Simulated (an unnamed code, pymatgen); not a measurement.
**Powder pattern of BiN**

Space group Fm-3m (no. 225), a = 5.0834 Å.

| site | atom | x | y | z |
| --- | --- | --- | --- | --- |
| 4b | Bi | 1/2 | 0 | 0 |
| 4a | N | 0 | 0 | 0 |

The structure is made up (other elements in a known structure type) and was relaxed with DFT (PBEsol) in that symmetry; it need not be stable.

Q: Which lines appear with Cu Kα (mean) X-rays, λ = 1.54184 Å between 10° and 80°, and how strong are they (lines of intensity 0.1 or more; isotropic B of 0.35 Å² (Bi) and 0.47 Å² (N))?

```tsv
2θ (°)	d (Å)	I	hkl
30.457	2.9349	100.0	111
35.313	2.5417	66.6	200
50.801	1.7973	46.3	220
60.395	1.5327	44.7	311
63.383	1.4675	15.5	222
74.691	1.2709	7.1	400
```

The strongest lines are 111 at 30.46°, 200 at 35.31° and 220 at 50.80°. These are simulated lines (pymatgen; kinematic powder X-ray diffraction, neutral independent atoms without anomalous dispersion, Lorentz-polarisation factor of an unpolarised beam without monochromator).

Intensity goes as |F|² × multiplicity × Lorentz-polarisation factor, with F = Σ f exp(−B s²) × Σ exp 2πi(hx + ky + lz) over the elements, s = sin θ/λ (f in electrons):

| hkl | s (Å⁻¹) | Bi: f·T × phase sum | N: f·T × phase sum | abs F | m | LP | I |
| --- | --- | --- | --- | --- | --- | --- | --- |
| 111 | 0.170 | 71.95 × (-4.00) | 4.98 × (4.00) | 267.9 | 8 | 26.2 | 100.0 |
| 220 | 0.278 | 62.29 × (4.00) | 3.34 × (4.00) | 262.5 | 12 | 8.4 | 46.3 |
| 311 | 0.326 | 58.24 × (-4.00) | 2.81 × (4.00) | 221.7 | 24 | 5.7 | 44.7 |

For 111, |F| is 87 % of what all atoms in phase would give; for 311 it is 91 %.

Predict the lines for neutrons of λ = 1.594 Å, 0° to 90° (lines of intensity 2 or more), with no thermal factor.

```csv
2θ (°),d (Å),I,hkl
36.549,2.5417,93.9,200
52.649,1.7973,99.4,220
65.792,1.4675,47.2,222
77.679,1.2709,28.6,400
89.041,1.1367,100.0,420
```

The strongest lines are 420 at 89.04°, 220 at 52.65° and 200 at 36.55°. These are simulated lines (pymatgen; kinematic powder neutron diffraction, constant wavelength, bound coherent scattering lengths of natural elements, Lorentz factor 1/(sin² θ cos θ), nuclear scattering alone).

Scattering powers: Bi Z = 83, b = 8.532 fm and N Z = 7, b = 9.36 fm.

Run times and hardware (BiN), all on 4 threads of Arm Neoverse V1, shared host:

| program | run | level | atoms | k-mesh | cutoff | wall time |
| --- | --- | --- | --- | --- | --- | --- |
| pymatgen | X-ray powder pattern | – | – | – | – | 1.6 s |
| pymatgen | neutron powder pattern | – | – | – | – | 1.6 s |
| unnamed code | cell relaxation | PBEsol | 2 | 9×9×9 | 420 eV | 2.7 s |

[Logs are printed without paths, hosts, clocks, repeated set-up lines and the standing remarks that a program may print on its own settings, such as how far it seeks lower states.]

[A formula made up here can match a known compound.]
